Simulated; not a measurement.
# Dielectric response of CaF2 (110) films, part 5 of 7

How well do thin fluorite CaF2 (110) films screen a perpendicular field?

Plane-wave DFT, PBE, built-in PAW (the session's first sound run).

So far. Step 23 (Relaxing the film, 21 atoms, units 7): The gap is 5.70 eV, with the valence edge 6.71 eV and the conduction edge 1.01 eV under the upper vacuum level. Step 24 (Single point on the relaxed film, 21 atoms, units 7): The gap is 5.70 eV, with the valence edge 6.71 eV and the conduction edge 1.01 eV under the upper vacuum level.

### 25. Single point, 21 atoms, units 7, field 0.05 V/Å

Input file input.yaml:

```yaml
crystal:
  lattice:
    - [3.86080303, 0.0, 0.0]
    - [0.0, 5.46, 0.0]
    - [0.0, 0.0, 29.5824090758]
  atoms:
    - { symbol: Ca, position: [0.5, 0.5, 0.306680163] }
    - { symbol: F, position: [0.0, 0.7388023655, 0.3005458306] }
    - { symbol: F, position: [0.0, 0.2611976345, 0.3005458306] }
    - { symbol: Ca, position: [0.0, 0.0, 0.3642108165] }
    - { symbol: F, position: [0.5, 0.2498909775, 0.3678410165] }
    - { symbol: F, position: [0.5, 0.7501090225, 0.3678410165] }
    - { symbol: Ca, position: [0.5, 0.5, 0.4345278228] }
    - { symbol: F, position: [0.0, 0.750965053, 0.4333512127] }
    - { symbol: F, position: [0.0, 0.249034947, 0.4333512127] }
    - { symbol: Ca, position: [0.0, 0.0, 0.5000000006] }
    - { symbol: F, position: [0.5, 0.2508543619, 0.5000000003] }
    - { symbol: F, position: [0.5, 0.7491456381, 0.5000000003] }
    - { symbol: Ca, position: [0.5, 0.5, 0.5654721781] }
    - { symbol: F, position: [0.0, 0.7509650522, 0.5666487869] }
    - { symbol: F, position: [0.0, 0.2490349478, 0.5666487869] }
    - { symbol: Ca, position: [0.0, 0.0, 0.6357891843] }
    - { symbol: F, position: [0.5, 0.2498909776, 0.632158983] }
    - { symbol: F, position: [0.5, 0.7501090224, 0.632158983] }
    - { symbol: Ca, position: [0.5, 0.5, 0.6933198372] }
    - { symbol: F, position: [0.0, 0.7388023657, 0.6994541688] }
    - { symbol: F, position: [0.0, 0.2611976343, 0.6994541688] }
kpoints:
  mp_grid: { grid: [8, 6, 1] }
hamiltonian:
  xc: pbe
scf:
  occupations: { method: fixed }
  convergence: { dr2_threshold: 1.0e-10 }
efield:
  axis: 3
  dipole_correction: true
  ramp_position: 0.97
  ramp_width: 0.06
  amplitude: 0.05
output:
  write_potential: true
  write_density: true
  volumetric_format: npy
```

Command:

```bash
$ dft run input.yaml --threads 16 --pin off --max-ram 32768MiB --backend cpu --events-out ev --progress --plain --runs-dir out
```

Numbers of over 12 decimals in the logs are rounded to 6 here.

Log:

```text
[...]
Crystal: 21 atoms, lattice volume = 623.597 Å³
Basis set: ecut = 420 eV, 12237 PW (Γ)
Bands: 105, of which v1, the nominal top of the filled ones, is band 84 counted from 1 (83 counted from 0)
Symmetry: 4 space group operations
k-points: 20 of 48
[...]
k-point 0: bands = [... 80 lower, -2.4694, -2.3625, -1.9987, -1.7424, 3.6441, 4.0345, 4.7733, 5.1652, ... 17 higher]
  k-point 1: bands = [... 80 lower, -2.5235, -2.5128, -2.1461, -1.8897, 3.7835, 4.1778, 4.9276, 5.3537, ... 17 higher]
  k-point 2: bands = [... 80 lower, -2.6246, -2.5217, -2.5000, -2.2448, 4.1578, 4.5547, 5.3478, 5.5582, ... 17 higher]
  k-point 19: bands = [... 80 lower, -2.6506, -2.6496, -2.4823, -2.4310, 5.7312, 5.8264, 5.9281, 6.0113, ... 17 higher]
[key lines of the parts left out:]
SCF converged after 12 iterations
Free energy (F): -24077.112786 eV
Fermi energy:    -1.742416 eV
Dipole field:    D = 0.013409 V/Å  (p = 0.046210 e·Å, saw-weighted, corrected)
```

Run time: 19 s. Hardware: 16 threads of Arm Neoverse V1, shared host; peak memory 4.8 GiB.

The dipole is 0.0462 e·Å, and the gap on the mesh 5.386 eV.

### 26. Atoms held, 21 atoms, units 7, field -0.05 V/Å

input.yaml, as its differences from that of step 25:

```diff
@@ -39,3 +39,3 @@
   ramp_width: 0.06
-  amplitude: 0.05
+  amplitude: -0.05
 output:
```

Log:

```text
[...]
Crystal: 21 atoms, lattice volume = 623.597 Å³
Basis set: ecut = 420 eV, 12237 PW (Γ)
Bands: 105, of which v1, the nominal top of the filled ones, is band 84 counted from 1 (83 counted from 0)
Symmetry: 4 space group operations
k-points: 20 of 48
[...]
k-point 0: bands = [... 80 lower, -2.4694, -2.3625, -1.9987, -1.7424, 3.6441, 4.0345, 4.7733, 5.1652, ... 17 higher]
  k-point 1: bands = [... 80 lower, -2.5235, -2.5128, -2.1461, -1.8897, 3.7835, 4.1778, 4.9276, 5.3537, ... 17 higher]
  k-point 2: bands = [... 80 lower, -2.6246, -2.5217, -2.5000, -2.2448, 4.1578, 4.5547, 5.3478, 5.5582, ... 17 higher]
  k-point 19: bands = [... 80 lower, -2.6506, -2.6496, -2.4823, -2.4310, 5.7312, 5.8264, 5.9281, 6.0113, ... 17 higher]
[key lines of the parts left out:]
SCF converged after 12 iterations
Free energy (F): -24077.112786 eV
Fermi energy:    -1.742417 eV
Dipole field:    D = -0.013409 V/Å  (p = -0.046209 e·Å, saw-weighted, corrected)
```

Run time: 19 s. Hardware: 16 threads; peak memory 4.8 GiB; 4.9 min of CPU time.

The dipole is -0.0462 e·Å, and the gap on the mesh 5.386 eV.

### 27. Response with the atoms held, 21 atoms, units 7

This step: plane-wave DFT, PBE, built-in PAW; response to a field along the normal, atoms held.

Local field over the applied field, running mean. From the potentials at -0.05 and 0.05 V/Å; running mean over 1.93 Å, taken twice. The local field over applied field by z:

z (Å), local field over applied field and a bar from the least value:
```
        4      1.000 ##############################
        5      0.998 ##############################
        6      0.984 #############################
        7      0.893 ########################
        8      0.671 #############
        9      0.470 ###
       10      0.419 
       11      0.436 #
       12      0.445 #
       13      0.441 #
       14      0.439 #
       15      0.440 #
       16      0.439 #
       17      0.443 #
       18      0.444 #
       19      0.427 
       20      0.424 
       21      0.538 ######
       22      0.775 ##################
       23      0.947 ###########################
       24      0.994 ##############################
       25      0.999 ##############################
```

The induced dipole is that of a conductor 7.93 Å thick.

### 28. Relaxation, 27 atoms, units 9

This step: plane-wave DFT, PBE, built-in PAW.

System of this step: CaF2 (110), 9 units. The cell holds 27 atoms: 9 Ca and 18 F. Its edges and angles: a = 3.861 Å, b = 5.460 Å, c = 33.443 Å, α = 90.0°, β = 90.0°, γ = 90.0°. It derives from CaF2 (fluorite CaF2). Vacuum lies along c.

The next thickness, treated alike, so that differences show the interior and the faces cancel.

Input file input.yaml:

```yaml
crystal:
  lattice:
    - [3.86080303, 0.0, 0.0]
    - [0.0, 5.46, 0.0]
    - [0.0, 0.0, 33.4432121011]
  atoms:
    - { symbol: Ca, position: [0.5, 0.5, 0.2691129062] }
    - { symbol: F, position: [0.0, 0.75, 0.2691129062] }
    - { symbol: F, position: [0.0, 0.25, 0.2691129062] }
    - { symbol: Ca, position: [0.0, 0.0, 0.3268346796] }
    - { symbol: F, position: [0.5, 0.25, 0.3268346796] }
    - { symbol: F, position: [0.5, 0.75, 0.3268346796] }
    - { symbol: Ca, position: [0.5, 0.5, 0.3845564531] }
    - { symbol: F, position: [0.0, 0.75, 0.3845564531] }
    - { symbol: F, position: [0.0, 0.25, 0.3845564531] }
    - { symbol: Ca, position: [0.0, 0.0, 0.4422782265] }
    - { symbol: F, position: [0.5, 0.25, 0.4422782265] }
    - { symbol: F, position: [0.5, 0.75, 0.4422782265] }
    - { symbol: Ca, position: [0.5, 0.5, 0.5] }
    - { symbol: F, position: [0.0, 0.75, 0.5] }
    - { symbol: F, position: [0.0, 0.25, 0.5] }
    - { symbol: Ca, position: [0.0, 0.0, 0.5577217735] }
    - { symbol: F, position: [0.5, 0.25, 0.5577217735] }
    - { symbol: F, position: [0.5, 0.75, 0.5577217735] }
    - { symbol: Ca, position: [0.5, 0.5, 0.6154435469] }
    - { symbol: F, position: [0.0, 0.75, 0.6154435469] }
    - { symbol: F, position: [0.0, 0.25, 0.6154435469] }
    - { symbol: Ca, position: [0.0, 0.0, 0.6731653204] }
    - { symbol: F, position: [0.5, 0.25, 0.6731653204] }
    - { symbol: F, position: [0.5, 0.75, 0.6731653204] }
    - { symbol: Ca, position: [0.5, 0.5, 0.7308870938] }
    - { symbol: F, position: [0.0, 0.75, 0.7308870938] }
    - { symbol: F, position: [0.0, 0.25, 0.7308870938] }
kpoints:
  mp_grid: { grid: [8, 6, 1] }
hamiltonian:
  xc: pbe
scf:
  occupations: { method: fixed }
  convergence: { dr2_threshold: 1.0e-09 }
efield:
  axis: 3
  dipole_correction: true
  ramp_position: 0.97
  ramp_width: 0.06
relax:
  f_tol: 0.003
  max_steps: 100
output:
  write_potential: true
  write_density: true
  volumetric_format: npy
```

Log:

```text
[...]
Crystal: 27 atoms, lattice volume = 704.982 Å³
Basis set: ecut = 420 eV, 13813 PW (Γ), exchange–correlation on 54×80×450 points (8 copies of the dense FFT grid, shifted against one another)
Bands: 135, of which v1, the nominal top of the filled ones, is band 108 counted from 1 (107 counted from 0)
Symmetry: 4 space group operations
k-points: 20 of 48
[...]
- { symbol: Ca, position: [0.5, 0.5, 0.616495] }
[...]
- { symbol: Ca, position: [0, 0, 0.678908] }
    - { symbol: F, position: [0.5, 0.249881, 0.675613] }
    - { symbol: F, position: [0.5, 0.750119, 0.675613] }
    - { symbol: Ca, position: [0.5, 0.5, 0.729700] }
    - { symbol: F, position: [0, 0.738795, 0.735167] }
    - { symbol: F, position: [0, 0.261205, 0.735167] }
[key lines of the parts left out:]
SCF converged after 5 iterations
Free energy (F): -30956.728479 eV
Fermi energy:    -1.204742 eV
Dipole field:    D = -0.000000 V/Å  (p = -0.000000 e·Å, saw-weighted, corrected)
Work function:   Φ+ = 6.7205 eV   Φ− = 6.7203 eV
```

It took 1.9 min on 16 threads; peak memory 6.8 GiB; 29 min of CPU time.

The relaxation took 7 steps and lowered the energy by 0.34 eV; the largest force on the free atoms ends at 7.5e-5 eV/Å.

The gap is 5.71 eV, with the valence edge 6.72 eV and the conduction edge 1.01 eV under the upper vacuum level.

### 29. Single point on the relaxed film, 27 atoms, units 9

The next thickness, treated alike, so that differences show the interior and the faces cancel.

Input file input.yaml:

```yaml
crystal:
  lattice:
    - [3.86080303, 0.0, 0.0]
    - [0.0, 5.46, 0.0]
    - [0.0, 0.0, 33.4432121011]
  atoms:
    - { symbol: Ca, position: [0.5, 0.5, 0.2703004325] }
    - { symbol: F, position: [0.0, 0.7387946538, 0.2648326147] }
    - { symbol: F, position: [0.0, 0.2612053462, 0.2648326147] }
    - { symbol: Ca, position: [0.0, 0.0, 0.3210918576] }
    - { symbol: F, position: [0.5, 0.2498812565, 0.3243873951] }
    - { symbol: F, position: [0.5, 0.7501187435, 0.3243873951] }
    - { symbol: Ca, position: [0.5, 0.5, 0.3835053537] }
    - { symbol: F, position: [0.0, 0.7509397891, 0.382272404] }
    - { symbol: F, position: [0.0, 0.2490602109, 0.382272404] }
    - { symbol: Ca, position: [0.0, 0.0, 0.4409036414] }
    - { symbol: F, position: [0.5, 0.2509086061, 0.4413662409] }
    - { symbol: F, position: [0.5, 0.7490913939, 0.4413662409] }
    - { symbol: Ca, position: [0.5, 0.5, 0.4999999991] }
    - { symbol: F, position: [0.0, 0.7510409769, 0.5000000002] }
    - { symbol: F, position: [0.0, 0.2489590231, 0.5000000002] }
    - { symbol: Ca, position: [0.0, 0.0, 0.5590963571] }
    - { symbol: F, position: [0.5, 0.250908605, 0.5586337589] }
    - { symbol: F, position: [0.5, 0.749091395, 0.5586337589] }
    - { symbol: Ca, position: [0.5, 0.5, 0.6164946445] }
    - { symbol: F, position: [0.0, 0.7509397935, 0.6177275971] }
    - { symbol: F, position: [0.0, 0.2490602065, 0.6177275971] }
    - { symbol: Ca, position: [0.0, 0.0, 0.6789081406] }
    - { symbol: F, position: [0.5, 0.2498812538, 0.675612607] }
    - { symbol: F, position: [0.5, 0.7501187462, 0.675612607] }
    - { symbol: Ca, position: [0.5, 0.5, 0.7296995669] }
    - { symbol: F, position: [0.0, 0.7387946524, 0.7351673854] }
    - { symbol: F, position: [0.0, 0.2612053476, 0.7351673854] }
kpoints:
  mp_grid: { grid: [8, 6, 1] }
hamiltonian:
  xc: pbe
scf:
  occupations: { method: fixed }
  convergence: { dr2_threshold: 1.0e-09 }
efield:
  axis: 3
  dipole_correction: true
  ramp_position: 0.97
  ramp_width: 0.06
output:
  eigenvalues: true
  write_potential: true
  write_density: true
  volumetric_format: npy
```

Log:

```text
[...]
Crystal: 27 atoms, lattice volume = 704.982 Å³
Basis set: ecut = 420 eV, 13813 PW (Γ)
Bands: 135, of which v1, the nominal top of the filled ones, is band 108 counted from 1 (107 counted from 0)
Symmetry: 4 space group operations
k-points: 20 of 48
[...]
k-point 1: bands = [... 104 lower, -1.9168, -1.8962, -1.3520, -1.3520, 4.6498, 4.6582, 5.7014, 5.9150, ... 23 higher]
  k-point 2: bands = [... 104 lower, -1.9717, -1.9495, -1.7068, -1.7065, 5.0267, 5.0320, 6.1390, 6.3729, ... 23 higher]
  k-point 19: bands = [... 104 lower, -1.9412, -1.8848, -1.8840, -1.8810, 6.5644, 6.5645, 6.5760, 6.6071, ... 23 higher]
[key lines of the parts left out:]
SCF converged after 9 iterations
Free energy (F): -30956.730250 eV
Fermi energy:    -1.204765 eV
Dipole field:    D = -0.000000 V/Å  (p = -0.000001 e·Å, saw-weighted, corrected)
Work function:   Φ+ = 6.7205 eV   Φ− = 6.7203 eV
```

The job ended after 27 s (16 threads; peak memory 6.8 GiB).

The gap is 5.71 eV, with the valence edge 6.72 eV and the conduction edge 1.01 eV under the upper vacuum level.

### 30. Single point, 27 atoms, units 9, field 0.05 V/Å

input.yaml, as its differences from that of step 29:

```diff
@@ -39,3 +39,3 @@
   occupations: { method: fixed }
-  convergence: { dr2_threshold: 1.0e-09 }
+  convergence: { dr2_threshold: 1.0e-10 }
 efield:
@@ -45,4 +45,4 @@
   ramp_width: 0.06
+  amplitude: 0.05
 output:
-  eigenvalues: true
   write_potential: true
```

Log:

```text
[...]
Crystal: 27 atoms, lattice volume = 704.982 Å³
Basis set: ecut = 420 eV, 13813 PW (Γ)
Bands: 135, of which v1, the nominal top of the filled ones, is band 108 counted from 1 (107 counted from 0)
Symmetry: 4 space group operations
k-points: 20 of 48
[...]
k-point 0: bands = [... 104 lower, -1.7934, -1.6677, -1.3762, -1.0334, 4.2712, 4.7475, 5.3948, 5.6868, ... 23 higher]
  k-point 1: bands = [... 104 lower, -1.8262, -1.8030, -1.5235, -1.1806, 4.4107, 4.8911, 5.5514, 5.8901, ... 23 higher]
  k-point 2: bands = [... 104 lower, -1.9158, -1.8776, -1.8127, -1.5356, 4.7851, 5.2687, 5.9716, 6.1854, ... 23 higher]
  k-point 19: bands = [... 104 lower, -1.9431, -1.9282, -1.7736, -1.7210, 6.3594, 6.4573, 6.5517, 6.6821, ... 23 higher]
[key lines of the parts left out:]
SCF converged after 12 iterations
Free energy (F): -30956.731726 eV
Fermi energy:    -1.033377 eV
Dipole field:    D = 0.015146 V/Å  (p = 0.059008 e·Å, saw-weighted, corrected)
```

The job ended after 32 s (16 threads; peak memory 6.8 GiB; 8.3 min of CPU time).

The dipole is 0.0590 e·Å, and the gap on the mesh 5.305 eV.

### 31. Atoms held, 27 atoms, units 9, field -0.05 V/Å

input.yaml, as its differences from that of step 30:

```diff
@@ -45,3 +45,3 @@
   ramp_width: 0.06
-  amplitude: 0.05
+  amplitude: -0.05
 output:
```

Log:

```text
[...]
Crystal: 27 atoms, lattice volume = 704.982 Å³
Basis set: ecut = 420 eV, 13813 PW (Γ)
Bands: 135, of which v1, the nominal top of the filled ones, is band 108 counted from 1 (107 counted from 0)
Symmetry: 4 space group operations
k-points: 20 of 48
[...]
k-point 0: bands = [... 104 lower, -1.7934, -1.6677, -1.3762, -1.0334, 4.2712, 4.7475, 5.3948, 5.6868, ... 23 higher]
  k-point 1: bands = [... 104 lower, -1.8262, -1.8030, -1.5235, -1.1806, 4.4106, 4.8911, 5.5514, 5.8901, ... 23 higher]
  k-point 2: bands = [... 104 lower, -1.9158, -1.8776, -1.8127, -1.5356, 4.7851, 5.2687, 5.9716, 6.1854, ... 23 higher]
  k-point 19: bands = [... 104 lower, -1.9431, -1.9282, -1.7736, -1.7210, 6.3594, 6.4573, 6.5517, 6.6821, ... 23 higher]
[key lines of the parts left out:]
SCF converged after 12 iterations
Free energy (F): -30956.731726 eV
Fermi energy:    -1.033375 eV
Dipole field:    D = -0.015146 V/Å  (p = -0.059010 e·Å, saw-weighted, corrected)
```

Wall time 33 s (16 threads); peak memory 6.8 GiB.

The dipole is -0.0590 e·Å, and the gap on the mesh 5.305 eV.

### 32. Response with the atoms held, 27 atoms, units 9

This step: plane-wave DFT, PBE, built-in PAW; response to a field along the normal, atoms held.

Local field over the applied field, running mean. From the potentials at -0.05 and 0.05 V/Å; running mean over 1.93 Å, taken twice. The local field over applied field by z:

```
z (Å)  local field over applied field
    4                           1.000
    5                           0.998
    6                           0.982
    7                           0.888
    8                           0.663
    9                           0.466
   10                           0.419
   11                           0.437
   12                           0.446
   13                           0.440
   14                           0.439
   15                           0.440
   16                           0.441
   17                           0.441
   18                           0.441
   19                           0.439
   20                           0.439
   21                           0.444
   22                           0.444
   23                           0.425
   24                           0.429
   25                           0.560
   26                           0.800
   27                           0.957
   28                           0.995
   29                           1.000
```

The induced dipole is that of a conductor 10.13 Å thick.

### 33. Field on, atoms free, 27 atoms, units 9, field 0.05 V/Å

This step: plane-wave DFT, PBE, built-in PAW.

The same pair of relaxations in the field for this thickness.

input.yaml, as its differences from that of step 31:

```diff
@@ -45,3 +45,6 @@
   ramp_width: 0.06
-  amplitude: -0.05
+  amplitude: 0.05
+relax:
+  f_tol: 0.0006
+  max_steps: 70
 output:
```

Log:

```text
[...]
Crystal: 27 atoms, lattice volume = 704.982 Å³
Basis set: ecut = 420 eV, 13813 PW (Γ), exchange–correlation on 54×80×450 points (8 copies of the dense FFT grid, shifted against one another)
Bands: 135, of which v1, the nominal top of the filled ones, is band 108 counted from 1 (107 counted from 0)
Symmetry: 4 space group operations
k-points: 20 of 48
[...]
- { symbol: Ca, position: [0, 0, 0.559170] }
[...]
- { symbol: Ca, position: [0.5, 0.5, 0.616574] }
[...]
- { symbol: Ca, position: [0, 0, 0.678979] }
    - { symbol: F, position: [0.5, 0.249944, 0.675600] }
    - { symbol: F, position: [0.5, 0.750056, 0.675600] }
    - { symbol: Ca, position: [0.5, 0.5, 0.729789] }
    - { symbol: F, position: [0, 0.738776, 0.735097] }
    - { symbol: F, position: [0, 0.261224, 0.735097] }
[key lines of the parts left out:]
SCF converged after 4 iterations
Free energy (F): -30956.730845 eV
Fermi energy:    -1.167196 eV
Dipole field:    D = 0.024284 V/Å  (p = 0.094609 e·Å, saw-weighted, corrected)
```

Run time: 79 s. Hardware: 16 threads; peak memory 6.7 GiB.

The relaxation took 5 steps and lowered the energy by 8.9e-4 eV; the largest force on the free atoms ends at 3.4e-4 eV/Å.

The dipole is 0.0946 e·Å, and the gap on the mesh 5.584 eV.

### 34. Relaxing in the field, 27 atoms, units 9, field -0.05 V/Å

The opposite sign, again from the field-free geometry; the difference of the two cancels what relaxes without a field.

input.yaml, as its differences from that of step 33:

```diff
@@ -45,3 +45,3 @@
   ramp_width: 0.06
-  amplitude: 0.05
+  amplitude: -0.05
 relax:
```

Log:

```text
[...]
Crystal: 27 atoms, lattice volume = 704.982 Å³
Basis set: ecut = 420 eV, 13813 PW (Γ), exchange–correlation on 54×80×450 points (8 copies of the dense FFT grid, shifted against one another)
Bands: 135, of which v1, the nominal top of the filled ones, is band 108 counted from 1 (107 counted from 0)
Symmetry: 4 space group operations
k-points: 20 of 48
[...]
- { symbol: Ca, position: [0, 0, 0.559024] }
[...]
- { symbol: Ca, position: [0.5, 0.5, 0.616417] }
[...]
- { symbol: Ca, position: [0, 0, 0.678839] }
    - { symbol: F, position: [0.5, 0.249819, 0.675628] }
    - { symbol: F, position: [0.5, 0.750181, 0.675628] }
    - { symbol: Ca, position: [0.5, 0.5, 0.729615] }
    - { symbol: F, position: [0, 0.738814, 0.735241] }
    - { symbol: F, position: [0, 0.261186, 0.735241] }
[key lines of the parts left out:]
SCF converged after 4 iterations
Free energy (F): -30956.730845 eV
Fermi energy:    -1.167196 eV
Dipole field:    D = -0.024284 V/Å  (p = -0.094609 e·Å, saw-weighted, corrected)
```

Wall time 78 s (16 threads); peak memory 6.7 GiB.

The relaxation took 5 steps and lowered the energy by 8.9e-4 eV; the largest force on the free atoms ends at 3.4e-4 eV/Å.

The dipole is -0.0946 e·Å, and the gap on the mesh 5.584 eV.

(Continued in part 6 of 7.)

[Logs are printed without paths, hosts, clocks, repeated set-up lines and the standing remarks that a program may print on its own settings, such as how far it seeks lower states.]

[Hosts, paths, dates, database ids (printed as entryN), source tags and the programs' standing remarks are cut or masked in the printed files.]

[Maps of the electrostatic potential energy from the program leave out the sawtooth potential of an applied field or a dipole correction, so their vacuum need not be flat; planar profiles and work functions include it.]
